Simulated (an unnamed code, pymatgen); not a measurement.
**EuIn2N2: calculated diffraction lines**

Space group Fmmm (no. 69), a = 5.8251 Å, b = 5.8298 Å, c = 11.6342 Å.

| site | atom | x | y | z |
| --- | --- | --- | --- | --- |
| 4a | Eu | 0 | 0 | 0 |
| 8f | In | 3/4 | 3/4 | 1/4 |
| 8i | N | 1/2 | 0 | 0.1468 |

The structure is made up (other elements in a known structure type) and was relaxed with DFT (PBE) in that symmetry; it need not be stable.

Give the powder pattern for Mo Kα (mean) X-rays, λ = 0.71073 Å, 2θ from 0° to 30° (lines of intensity 1 or more; no thermal factor).

```csv
2θ (°),d (Å),I,hkl
7.005,5.8171,20.2,002
10.499,3.8842,65.9,111
14.005,2.9149,1.3,020
14.016,2.9126,1.3,200
14.036,2.9086,60.5,004
14.458,2.8241,54.6,113
15.675,2.6060,100.0,022
15.685,2.6044,99.8,202
19.864,2.0603,62.3,220
19.878,2.0589,3.8,024
19.886,2.0581,3.8,204
20.203,2.0261,17.1,115
21.087,1.9421,4.6,222
22.511,1.8207,10.1,131
22.525,1.8195,10.1,311
24.405,1.6812,55.2,224
24.649,1.6649,12.1,133
24.662,1.6640,12.1,313
25.431,1.6145,29.2,026
25.438,1.6141,29.2,206
26.659,1.5414,5.6,117
28.225,1.4575,10.9,040
28.248,1.4563,10.9,400
28.288,1.4543,10.2,008
28.475,1.4449,6.3,135
28.487,1.4443,6.3,315
```

The strongest lines are 022 at 15.68°, 202 at 15.69° and 111 at 10.50°. Calculated with pymatgen: kinematic powder X-ray diffraction, neutral independent atoms without anomalous dispersion, Lorentz-polarisation factor of an unpolarised beam without monochromator.

Intensity goes as |F|² × multiplicity × Lorentz-polarisation factor, with F = Σ f exp(−B s²) × Σ exp 2πi(hx + ky + lz) over the elements, s = sin θ/λ (f in electrons):

| hkl | s (Å⁻¹) | Eu: f·T × phase sum | In: f·T × phase sum | N: f·T × phase sum | abs F | m | LP | I |
| --- | --- | --- | --- | --- | --- | --- | --- | --- |
| 022 | 0.192 | 52.40 × (4.00) | 40.14 × (8.00) | 4.69 × (-2.16) | 520.6 | 4 | 104.6 | 100.0 |
| 200 | 0.172 | 53.81 × (4.00) | 41.34 × (-8.00) | 5.02 × (8.00) | 75.3 | 2 | 131.4 | 1.3 |
| 204 | 0.243 | 48.81 × (4.00) | 37.14 × (-8.00) | 3.92 × (-6.83) | 128.7 | 4 | 64.2 | 3.7 |

For 022, |F| is 92 % of what all atoms in phase would give; for 200 it is 13 %.

Run times and hardware (EuIn2N2), all on 4 threads of Intel Xeon Platinum 8488C (Sapphire Rapids), shared host:

| program | run | level | atoms | k-mesh | cutoff | wall time |
| --- | --- | --- | --- | --- | --- | --- |
| pymatgen | X-ray powder pattern | – | – | – | – | 1.3 s |
| unnamed code | cell relaxation | PBE, spin-polarised | 5 | 7×7×7 | 420 eV | 52 s |

[Logs are printed without paths, hosts, clocks, repeated set-up lines and the standing remarks that a program may print on its own settings, such as how far it seeks lower states.]

[A formula made up here can match a known compound.]
